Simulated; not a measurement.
# 1T-PtS2 bilayer, AA: gap against applied field, fitted and tested on a withheld row

System: 1T-PtS2 bilayer, AA, 4 S and 2 Pt in the cell. Cell as run: a = 3.560, b = 3.560, c = 25.229 Å, angles 90.0, 90.0, 120.0°, 6 atoms. From the study “1T-PtS2 bilayer (AA) in a perpendicular field”.

Method: plane-wave DFT, PBE-D3(BJ), built-in PAW; response to a field along the normal, atoms held. The program's warnings: xc potential rough in thin density. Semilocal functionals give gaps that are too small, and excitons are not included. Spin-orbit coupling is left out, which matters for the bands of elements this heavy.

The smaller of the gaps on the path and on the k-mesh, counted as 0 under 0.03 eV.

The table, with one value held back:

```csv
applied field (V/Å),gap (eV)
-0.05,0.7708
0,0.7709
0.05,?
0.1,0.7706
0.2,0.7694
0.3,0.7676
```

Q: What gap should the row at applied field = 0.05 V/Å hold? Fit a suitable law to the other rows.

**Law.** A field shifts band edges to first order where they sit on different layers and to second order through mixing, so the gap is fitted as a parabola in the field. In symbols, E_g = c0 + c1 F + c2 F², with gap in eV.

**Fit.** Least squares on 5 rows gives c0 = 0.77091, c1 = 2.3592e-4 and c2 = -0.03774.

```csv
applied field (V/Å),computed,fit,computed − fit
-0.05,0.7708,0.77080,0.00000
0,0.7709,0.77091,-0.00001
0.1,0.7706,0.77056,0.00004
0.2,0.7694,0.76945,-0.00005
0.3,0.7676,0.76758,0.00002
```

The linear term is 2.4e-4 eV per V/Å and the quadratic one -0.0377 eV per (V/Å)².

**Prediction.** At applied field = 0.05 V/Å the law predicts 0.77083 eV. The computed value is 0.7708 eV, within one unit of its last digit of the prediction. The row lies between fitted rows, so this is an interpolation. The miss is of the size of the rounding of the printed values.

Measured cost of this study's runs, whether or not they are used above (PBE-D3(BJ), PtS2, 6 atoms, k-mesh 18×18×1, cutoff 420 eV), all on 4 threads of Intel Xeon Platinum 8488C (Sapphire Rapids), shared host:

| run | runs | wall time |
| --- | --- | --- |
| SCF, bands and DOS | 2 | 22 to 23 s each |
| SCF and bands | 4 | 12 to 13 s each |

[Logs are printed without paths, hosts, clocks, repeated set-up lines and the standing remarks that a program may print on its own settings, such as how far it seeks lower states.]

[Hosts, paths, dates, database ids (printed as entryN), source tags and the programs' standing remarks are cut or masked in the printed files.]

[Maps of the electrostatic potential energy from the program leave out the sawtooth potential of an applied field or a dipole correction, so their vacuum need not be flat; planar profiles and work functions include it.]
